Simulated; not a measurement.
# What GeF2 (model cell, started as fluorite) distorts into

Which phase does GeF2 (model cell, started as fluorite) fall into along its unstable mode, and how much energy does it gain?

Method: DFT PBEsol, scalar-relativistic, plane waves, PAW.

The structure was built from a prototype and need not be the compound's stable phase.

### Step 1. Set-up

Symmetry: Fm-3m, No. 225, cubic system. Conventional cell: a = 5.453 Å, b = 5.453 Å, c = 5.453 Å, α = 90.00°, β = 90.00°, γ = 90.00°. Nearest to Ge lie 8 F at 2.36 Å. Nearest to F lie 4 Ge at 2.36 Å. Farther neighbours and most contacts between anions are not listed.

Structure file:

```cif
data_structure
_symmetry_space_group_name_H-M 'P 1'
_symmetry_Int_Tables_number 1
_cell_length_a 3.8561
_cell_length_b 3.8561
_cell_length_c 3.8561
_cell_angle_alpha 60.000
_cell_angle_beta 60.000
_cell_angle_gamma 60.000
_cell_volume 40.54
loop_
_atom_site_label
_atom_site_type_symbol
_atom_site_fract_x
_atom_site_fract_y
_atom_site_fract_z
_atom_site_occupancy
Ge1 Ge 0.00000 0.00000 0.00000 1
F2 F 0.25000 0.25000 0.25000 1
F3 F 0.75000 0.75000 0.75000 1
```

### Step 2. Response at finite wavevector

The cell comes from relaxations at this level that are not shown. Stability and thermal properties need the whole zone. Linear response on a 4×4×4 q mesh gives force constants as far as a supercell of that size would, and the tensors from the zone-centre run are typed in so that the long-range dipole term is interpolated apart.

input.yaml

```yaml
crystal:
  lattice:
    - [0.0, 2.7266772251, 2.7266772251]
    - [2.7266772251, 0.0, 2.7266772251]
    - [2.7266772251, 2.7266772251, 0.0]
  atoms:
    - { symbol: Ge, position: [0.0, 0.0, 0.0] }
    - { symbol: F, position: [0.25, 0.25, 0.25] }
    - { symbol: F, position: [0.75, 0.75, 0.75] }
kpoints:
  mp_grid: { grid: [8, 8, 8] }
hamiltonian:
  xc: pbesol
scf:
  occupations: { method: fixed }
output:
  eigenvalues: true
phonons:
  method: dfpt
  qmesh: [4, 4, 4]
  temperatures: { t_max: 1000, t_step: 50 }
  qpath:
    path:
      - [[0.0, 0.0, 0.0], [0.5, 0.0, 0.5], [0.625, 0.25, 0.625]]
      - [[0.375, 0.375, 0.75], [0.0, 0.0, 0.0], [0.5, 0.5, 0.5], [0.5, 0.25, 0.75], [0.5, 0.0, 0.5]]
    npoints: 10
  non_analytic_term:
    high_frequency_dielectric_tensor: [[3.8954, 0.0, 0.0], [0.0, 3.8954, 0.0], [0.0, 0.0, 3.8954]]
    born_effective_charges:
      - { species: Ge, tensor: [[3.5123, 0.0, 0.0], [0.0, 3.5123, 0.0], [0.0, 0.0, 3.5123]] }
      - { species: F, tensor: [[-1.7561, 0.0, 0.0], [0.0, -1.7561, 0.0], [0.0, 0.0, -1.7561]] }
      - { species: F, tensor: [[-1.7561, 0.0, 0.0], [0.0, -1.7561, 0.0], [0.0, 0.0, -1.7561]] }
    source: "zone-centre run at this cell"
```

Launch:

```console
> dft run input.yaml --threads 4 --pin off --max-ram 7168MiB --backend cpu --events-out ev --progress --plain --runs-dir out
```

Numbers of over 12 decimals in the logs are rounded to 6 here.

What it wrote:

```text
Warning: phonons: the dynamical matrix that this run interpolates holds no multipole term above the dipole-dipole one, and a site of this crystal is no centre of inversion, so its interpolated transverse optical and acoustic branches and sound speeds can stay off near Gamma, and the density of states and the thermodynamics with them. What a run solves at a wave vector of phonons.qpoints, Gamma apart, where the deck admits one, is free of this, and under fd what a larger phonons.supercell samples
Engine: dft, aarch64-unknown-linux-gnu
Pseudopotentials: kind: paw
Pseudopotential: Ge, paw, valence charge 14, recommended cutoff 420 eV (normal), Ge.paw
Pseudopotential: F, paw, valence charge 7, recommended cutoff 420 eV (normal), F.paw
Functional definition: PBEsol
  exchange = pbesol_x
  correlation = pbesol_c
Crystal: 3 atoms, lattice volume = 40.544 Å³
Basis set: ecut = 420 eV, 821 PW (Γ), exchange–correlation on 54×54×54 points (8 copies of the dense FFT grid, shifted against one another)
Bands: 18, of which v1, the nominal top of the filled ones, is band 14 counted from 1 (13 counted from 0)
Symmetry: 48 space group operations
k-points: 29 of 512
Non-local potential: Ge, projectors of the file, l = 0: 2, l = 1: 2, l = 2: 3, l = 3: 1
Non-local potential: F, projectors of the file, l = 0: 2, l = 1: 2, l = 2: 1
PAW form: soft (Blöchl's): semilocal exchange-correlation on the pseudo side does not see the compensation charge
PAW frozen core: Ge, regenerated for the run's functional, and the local potential with it (the file was generated under x = pbe(κ = 0.804, μ = 0.219515), c = pbe(β = 0.066725))
PAW frozen core: F, regenerated for the run's functional, and the local potential with it (the file was generated under x = pbe(κ = 0.804, μ = 0.219515), c = pbe(β = 0.066725))
PAW one-centre angular grid: Ge, 590 points (default); XC on 64 Gauss nodes
PAW one-centre angular grid: F, 110 points (default); XC on 64 Gauss nodes
Initial density: superposition of atomic densities (neutral atoms: chi_scale 0, normalization atom), corrected by the library's trained network
Initial wavefunctions: pseudopotential atomic-orbital guess
Functional: x = pbesol(κ = 0.804, μ = 0.123457), c = pbesol(β = 0.046)
SCF iter   1: F=—  HF=-5854.497155 eV  |F-HF|=—  |Δ(HF+E_count)|=         —  Δρ=1.39e-2  dr2=4.97e-2  ethr=1.77e-3  ⟨swp⟩=3.9  Hψ=2104  notcnv=0  defer=38
preconditioner: auto → none  [insulator: Δε(μ)=3.585 eV  Ē_g=20.188 eV  n_scr=14 (ndim 8)  ℏωp=30.9 eV  f_vac=0.119  ε∞_Penn≈3.3]
SCF iter   2: F=—  HF=-5854.489183 eV  |F-HF|=—  |Δ(HF+E_count)|=   7.97e-3  Δρ=8.49e-3  dr2=1.94e-2  ethr=1.77e-4  ⟨swp⟩=2.0  Hψ=1087  notcnv=0  defer=44
SCF iter   3: F=—  HF=-5854.483689 eV  |F-HF|=—  |Δ(HF+E_count)|=   5.49e-3  Δρ=6.55e-4  dr2=1.24e-4  ethr=6.92e-5  ⟨swp⟩=2.0  Hψ=776  notcnv=0  defer=48
SCF iter   4: F=—  HF=-5854.483762 eV  |F-HF|=—  |Δ(HF+E_count)|=   7.30e-5  Δρ=2.03e-4  dr2=8.52e-6  ethr=4.42e-7  ⟨swp⟩=2.0  Hψ=743  notcnv=0  defer=46
SCF iter   5: F=—  HF=-5854.483775 eV  |F-HF|=—  |Δ(HF+E_count)|=   1.36e-5  Δρ=3.09e-5  dr2=1.71e-7  ethr=3.04e-8  ⟨swp⟩=2.1  Hψ=740  notcnv=0  defer=7
SCF iter   6: F=—  HF=-5854.483777 eV  |F-HF|=—  |Δ(HF+E_count)|=   1.71e-6  Δρ=6.98e-6  dr2=1.19e-8  ethr=6.10e-10  ⟨swp⟩=2.0  Hψ=925  notcnv=0
SCF iter   7: F=—  HF=-5854.483777 eV  |F-HF|=—  |Δ(HF+E_count)|=   8.78e-9  Δρ=1.21e-6  dr2=2.48e-10  ethr=4.24e-11  ⟨swp⟩=2.0  Hψ=922  notcnv=0
SCF iter   8: F=-5854.483777 eV  HF=-5854.483777 eV  |F-HF|=1.82e-12  |Δ(HF+E_count)|=  1.82e-12  Δρ=1.00e-7  dr2=1.90e-12  ethr=1.00e-12  ⟨swp⟩=5.7  Hψ=2992  notcnv=0
SCF 1 converged in 8 iterations: F = -5854.483777 eV  dr2 = 1.90e-12
  greatest PAW one-centre occupation: 0.999 electrons in one spin orbital (limit 2), on the Ge atom at site 0 (counted from 0), in its partial waves of l = 2
NSCF: frozen V_eff on 29 k-points
NSCF: frozen V_eff on 59 k-points
DFPT response loops at q = (0, 0, 0) (fractional): preconditioner auto → none (the input reference at scf.mixing.eps_inf says where Resta's filter doesn't serve); β = 0.50; Broyden in place of MSR1
NSCF: frozen V_eff on 576 k-points
DFPT response loops at q = (0, 0, 0.25) (fractional): mixed as the last ones told, above
NSCF: frozen V_eff on 300 k-points
DFPT response loops at q = (0, 0, -0.5) (fractional): preconditioner auto → Resta (q_TF=auto, 2.565 Å⁻¹)  ε∞=4.0 (no band partly filled); β = 1.00, the filter's whole step (`scf.mixing.beta` (0.50) is not read by the response loops at its default; to damp them type it under 1.00, their step now; it binds the ground state too); Broyden in place of MSR1
NSCF: frozen V_eff on 328 k-points
DFPT response loops at q = (0, 0.25, 0.25) (fractional): preconditioner auto → none (the input reference at scf.mixing.eps_inf says where Resta's filter doesn't serve); β = 0.50; Broyden in place of MSR1
NSCF: frozen V_eff on 1024 k-points
DFPT response loops at q = (0, 0.25, -0.5) (fractional): mixed as the last ones told, above
NSCF: frozen V_eff on 576 k-points
DFPT response loops at q = (0, 0.25, -0.25) (fractional): mixed as the last ones told, above
NSCF: frozen V_eff on 190 k-points
DFPT response loops at q = (0, -0.5, -0.5) (fractional): preconditioner auto → Resta (q_TF=auto, 2.565 Å⁻¹)  ε∞=4.0 (no band partly filled); β = 1.00, the filter's whole step (`scf.mixing.beta` (0.50) is not read by the response loops at its default; to damp them type it under 1.00, their step now; it binds the ground state too); Broyden in place of MSR1
NSCF: frozen V_eff on 328 k-points
DFPT response loops at q = (0.25, -0.5, -0.25) (fractional): preconditioner auto → none (the input reference at scf.mixing.eps_inf says where Resta's filter doesn't serve); β = 0.50; Broyden in place of MSR1
SCF converged after 8 iterations
Free energy (F): -5854.483777 eV
Harris-Foulkes:  -5854.483777 eV  (|F-HF|=1.82e-12)
Internal energy: -5854.483777 eV  (E = F + TS)
E sigma→0 (E₀):  -5854.483777 eV
Fermi energy:    4.910903 eV
--- Per-component energies (eV) ---
  E_band       = -231.035448
  E_kinetic    = 518.846992
  E_local      = -3404.047316  (includes V_loc(G=0)·N_el)
  E_nonlocal   = 559.353327
  E_hartree    = 1393.707958
  E_xc         = -231.304145
  E_vxc        = -265.966512  (∫ρ·V_xc dr)
  E_paw        = -2356.379707  (= ΣΔE_a)
  E_vpaw       = -426.641552  (= ΣTr[D̂ρ^β])
  E_aug_tail   = 0.003664  (compensation charges beyond the density's cutoff)
  E_ewald      = -2335.667371
  E_core_change = 1.002821  (= ΣΔE_core)
  E_smearing   = -0.000000  (= −TS)
  E_closure    = 0.000000  (closes the sum)
  Σ components = -5854.483777   (vs F -5854.483777, Δ=0.00e0)
--- Band table (eV; the first three rows and the last of 29) ---
  k-point 0: bands = [... 10 lower, 1.1081, 2.1895, 2.1895, 2.1895, 10.3325, 10.3325, 10.3325, 16.0928]
  k-point 1: bands = [... 10 lower, 1.1041, 2.1215, 2.1215, 2.8652, 10.0713, 10.4917, 10.4917, 16.7800]
  k-point 2: bands = [... 10 lower, 1.1060, 1.9483, 1.9483, 3.8885, 9.7442, 10.8869, 10.8869, 17.8994]
  k-point 28: bands = [... 10 lower, 1.1266, 2.7500, 2.7744, 4.8833, 10.3942, 10.3942, 12.0363, 14.3374]
--- Phonons (Γ-DFPT): 2 representative perturbations + reference (Σ response iterations 7) ---
  ASR residual: 2.097e-5 → 0.000e0 eV/Å²; symmetrization residual: 1.530e-7 eV/Å²
  ASR residual per site (eV/Å²): 2.10e-5 6.13e-6 6.13e-6
  Γ frequencies (cm⁻¹): -112.55 -112.55 -112.55 0.00 0.00 0.00 260.59 260.59 260.59
--- Phonons (arbitrary-q DFPT): 8 irreducible q on the 4×4×4 mesh ---
  q = [0.0000, 0.0000, 0.0000] (star 1, of the zone-centre solve; hermiticity 1.15e-7, symmetrization 1.52e-12): -112.55 -112.55 -112.55 -0.00 0.00 0.00 260.59 260.59 260.59
  q = [0.0000, 0.0000, 0.2500] (star 8, 2 solved perturbations on 288 of 512 k-point pairs; hermiticity 7.99e-7, symmetrization 1.26e-12): -115.38 -115.38 74.21 74.21 115.44 216.18 240.91 240.91 353.15
  q = [0.0000, 0.0000, -0.5000] (star 4, 2 solved perturbations on 150 of 512 k-point pairs; hermiticity 1.26e-6, symmetrization 1.21e-12): -124.53 -124.53 47.78 116.82 116.82 216.24 216.24 237.34 312.20
  q = [0.0000, 0.2500, 0.2500] (star 6, 4 solved perturbations in 528 linear systems a pass and spin channel, the states on 164 of 512 k-point pairs; hermiticity 1.22e-6, symmetrization 4.42e-13): -130.44 -130.44 56.51 56.51 160.22 193.30 229.41 229.41 370.36
  q = [0.0000, 0.2500, -0.5000] (star 24, 4 solved perturbations in 1600 linear systems a pass and spin channel, the states on 512 of 512 k-point pairs; hermiticity 8.37e-7, symmetrization 1.21e-13): -126.83 -111.73 62.59 112.44 127.13 182.58 193.56 217.66 346.27
  q = [0.0000, 0.2500, -0.2500] (star 12, 4 solved perturbations in 904 linear systems a pass and spin channel, the states on 288 of 512 k-point pairs; hermiticity 9.26e-7, symmetrization 7.38e-13): -131.90 -113.30 86.35 130.66 138.57 175.22 202.61 226.89 341.94
  q = [0.0000, -0.5000, -0.5000] (star 3, 4 solved perturbations in 308 linear systems a pass and spin channel, the states on 95 of 512 k-point pairs; hermiticity 1.65e-6, symmetrization 5.97e-13): -126.88 -126.88 24.58 91.49 91.49 176.16 176.16 230.02 359.49
  q = [0.2500, -0.5000, -0.2500] (star 6, 4 solved perturbations in 502 linear systems a pass and spin channel, the states on 164 of 512 k-point pairs; hermiticity 2.03e-6, symmetrization 7.65e-13): -118.54 66.61 69.57 72.25 72.25 185.08 185.08 193.52 348.90
  sum rule: each row above includes the acoustic sum rule's correction from the zone centre's row sums; it moved no ω² by more than (0.30 cm⁻¹)²
  mesh force constants: q→R imaginary residual 6.62e-18; ASR residual 2.097e-5 → 0.000e0 eV/Å²; symmetrization residual 3.553e-15 eV/Å²
  interpolated dispersion: 63 rows × 9 modes
  density of states and harmonic sums: on the 20×20×20 q-mesh, interpolated from the force constants of a 4×4×4 supercell (with the dipole–dipole term of supplied tensors)
  largest difference from the sums on the solved wave vectors: F 9.20e-3 eV, S 1.24e-5 and C_V 4.29e-6 eV/K
  zero-point energy: 0.077845 eV/cell   skipped modes (ω ≤ 0): 517, of them read as no rigid motion or as one in doubt: 514 (2.005e0 modes/cell left out, lowest -143.42 cm⁻¹)   left out of the sums: 2.23e-1 of the cell's modes: C_V's classical limit lies that fraction below 3 k_B per atom; for a crystal, a wire or a layer, F and S can be off by more, and a phonons.interpolated_qmesh denser along its periods is the remedy for the sampling
```

Elapsed: 1.8 min, on 4 threads of Arm Neoverse V1, shared host; peak memory 1.2 GiB; 6.9 min of CPU time.

In the SCF lines HF is the Harris–Foulkes energy and dr2 the Hartree energy of the density residual, in eV; the loop may stop once dr2 is under the threshold and the program's other checks hold. Hψ counts applications of the Hamiltonian.

Numbers from this step:

| Quantity | Value |
| --- | --- |
| gap on the k-mesh | 3.707 eV |
| volume per atom | 13.51 Å³ |
| sum-rule residual before enforcement | 2.10e-5 eV/Å² |
| lowest frequency on the path | -143.4 cm⁻¹ |
| point group | m-3m |
| highest frequency on the path or at a solved wavevector | 376 cm⁻¹ |
| highest optical mode at the zone centre (no LO-TO term) | 260.6 cm⁻¹ |
| lowest optical zone-centre mode | -112.5 cm⁻¹ |
| lowest mode on the q mesh (acoustic modes at Γ apart) | -131.9 cm⁻¹ |

Frequencies (cm⁻¹) solved at each irreducible wavevector; negative means imaginary. Frequencies by wavevector, by row:

```csv
q in reciprocal lattice units,star,mode 1,mode 2,mode 3,mode 4,mode 5,mode 6,mode 7,mode 8,mode 9
0 0 0,1,-112.5,-112.5,-112.5,0,0,0,260.6,260.6,260.6
0 0 0.25,8,-115.4,-115.4,74.2,74.2,115.4,216.2,240.9,240.9,353.1
0 0 -0.5,4,-124.5,-124.5,47.8,116.8,116.8,216.2,216.2,237.3,312.2
0 0.25 0.25,6,-130.4,-130.4,56.5,56.5,160.2,193.3,229.4,229.4,370.4
0 0.25 -0.5,24,-126.8,-111.7,62.6,112.4,127.1,182.6,193.6,217.7,346.3
0 0.25 -0.25,12,-131.9,-113.3,86.3,130.7,138.6,175.2,202.6,226.9,341.9
0 -0.5 -0.5,3,-126.9,-126.9,24.6,91.5,91.5,176.2,176.2,230,359.5
0.25 -0.5 -0.25,6,-118.5,66.6,69.6,72.2,72.2,185.1,185.1,193.5,348.9
```

Interpolated from a 4×4×4 q mesh, with the LO-TO term (at Γ the limit along the path; where Γ stands inside the path, tables give the limit on arrival). The phonon branches at the labelled points (cm⁻¹):

```csv
point,branch 1,branch 2,branch 3,branch 4,branch 5,branch 6,branch 7,branch 8,branch 9
Γ,-113,-113,0,0,0,261,261,261,376
halfway,-130,-130,56,56,160,193,229,229,370
X,-127,-127,25,92,92,176,176,230,360
halfway,-124,-109,37,73,107,172,184,222,357
U,-120,-68,-41,70,140,160,198,202,352
jump to K,-120,-68,-41,70,140,160,198,202,352
halfway,-114,-105,69,107,139,192,224,237,345
Γ,-113,-113,0,0,0,261,261,261,376
halfway,-115,-115,74,74,115,216,241,241,353
L,-124,-124,48,117,117,216,216,237,312
halfway,-117,-115,44,130,131,184,188,222,338
W,-118,67,70,72,72,185,185,194,349
halfway,-122,-93,45,84,96,176,184,214,354
X,-127,-127,25,92,92,176,176,230,360
```

The phonon branches as a text plot (rows in cm⁻¹):

```
    365 |****************         **********                  ***
    344 |                *********          ***       ********
    322 |                                      *******
    300 |
    279 |
    257 |***                      *********
    235 |   ****    ***        *****      ************         **
    214 |    ** ****   *** *******          ********* ***    **
    192 |      ******  ***** ** *                   **** ******
    170 |      **    ***********                       **   *****
    149 |                 ***  **
    127 |    **  *      **   *** *           *   ********
    105 |   *          *    *   * **       ** ***        *   **
     84 |        *******   ***** *        * ** *         * ******
     62 |  *   **       ***     *****    * *    *        ****
     41 | * ***     *  *          ****    *      ********    **
     19 | **         ** *           **  **                     **
     -3 |*                            **
    -24 |                                                *
    -46 |                **                                 *
    -68 |                **                                  *
    -89 |               *                               *
   -111 |******        * ********************      *************
   -133 |      **********   ****             *******          ***
         Γ           X  U|K            Γ         L        W     X
```

Symmetry leaves 8 wavevectors to solve. The lowest mode among them, the acoustic zeros apart, lies at q = (0, 0.25, -0.25) and is imaginary, 131.9i cm⁻¹, so the energy falls along it. Between them the interpolated path dips to 143i cm⁻¹.

### Step 3. The mode frozen in, largest atomic shift 0 Å

The mode followed lies at q = (0, 0.25, 0.25) with frequency 130.4i cm⁻¹ and is 2-fold degenerate, one of the unstable modes though not the softest. At small amplitude the distorted cell has space group no. 92 by a symmetry search on the positions. The undistorted cell that holds it gives the zero of energy on the same k mesh.

System of this step: GeF2 (model cell, started as fluorite). The structure is cubic, space group Fm-3m (No. 225). Conventional cell: a = 5.453 Å, b = 5.453 Å, c = 5.453 Å, α = 90.00°, β = 90.00°, γ = 90.00°. Nearest to Ge lie 8 F at 2.36 Å. Nearest to F lie 4 Ge at 2.36 Å. Farther neighbours and most contacts between anions are not listed.

input.yaml

```yaml
crystal:
  lattice:
    - [0.0, -2.7266772251, -2.7266772251]
    - [0.0, 2.7266772251, -2.7266772251]
    - [10.9067089003, 0.0, 0.0]
  atoms:
    - { symbol: Ge, position: [0.5, 0.5, 0.75] }
    - { symbol: Ge, position: [0.5, 0.5, 0.25] }
    - { symbol: Ge, position: [0.0, 0.0, 0.5] }
    - { symbol: Ge, position: [0.0, 0.0, 0.0] }
    - { symbol: F, position: [0.0, 0.5, 0.875] }
    - { symbol: F, position: [0.0, 0.5, 0.375] }
    - { symbol: F, position: [0.5, 0.0, 0.625] }
    - { symbol: F, position: [0.5, 0.0, 0.125] }
    - { symbol: F, position: [0.0, 0.5, 0.125] }
    - { symbol: F, position: [0.0, 0.5, 0.625] }
    - { symbol: F, position: [0.5, 0.0, 0.875] }
    - { symbol: F, position: [0.5, 0.0, 0.375] }
kpoints:
  mp_grid: { grid: [6, 6, 2] }
hamiltonian:
  xc: pbesol
scf:
  occupations: { method: gaussian, width: 0.02 }
output:
  forces: true
  stress: true
  eigenvalues: true
```

What it wrote:

```text
[...]
Crystal: 12 atoms, lattice volume = 162.178 Å³
Basis set: ecut = 420 eV, 3245 PW (Γ), exchange–correlation on 54×54×150 points (8 copies of the dense FFT grid, shifted against one another)
Bands: 68, of which v1, the nominal top of the filled ones, is band 56 counted from 1 (55 counted from 0)
Symmetry: 64 space group operations
[...]
k-points: 20 of 72
[...]
k-point 0: bands = [... 52 lower, 2.8624, 3.7023, 3.7023, 4.5724, 8.6179, 9.0363, 9.0363, 10.3325, ... 5 higher]
  k-point 1: bands = [... 52 lower, 2.8024, 2.8024, 4.3505, 4.3505, 8.6521, 8.6521, 9.8228, 9.8228, ... 5 higher]
  k-point 2: bands = [... 52 lower, 2.9051, 4.1392, 4.1392, 4.7185, 9.1243, 9.3343, 9.3343, 10.0019, ... 5 higher]
  k-point 19: bands = [... 52 lower, 4.7311, 4.7311, 4.7311, 4.7311, 9.1828, 9.1828, 9.1828, 9.1828, ... 5 higher]
[key lines of the parts left out:]
SCF converged after 7 iterations
Free energy (F): -23417.935986 eV
Fermi energy:    6.764432 eV
P = ⅓ Tr σ = 0.0013 GPa (0.013 kbar)
```

Run time: 3.5 s. Hardware: 4 threads; peak memory 0.61 GiB; 13 s of CPU time.

Numbers from this step:

```yaml
pressure: 0.001255 GPa
energy_from_the_undistorted_cell: 0 meV/atom
```

At this level the gap is 3.71 eV on the k-mesh of the self-consistent run, which can miss the band edges.

(Part 1 of 3 ends here.)

[Logs are printed without paths, hosts, clocks, repeated set-up lines and the standing remarks that a program may print on its own settings, such as how far it seeks lower states.]

[Hosts, paths, dates, database ids (printed as entryN), source tags and the programs' standing remarks are cut or masked in the printed files.]
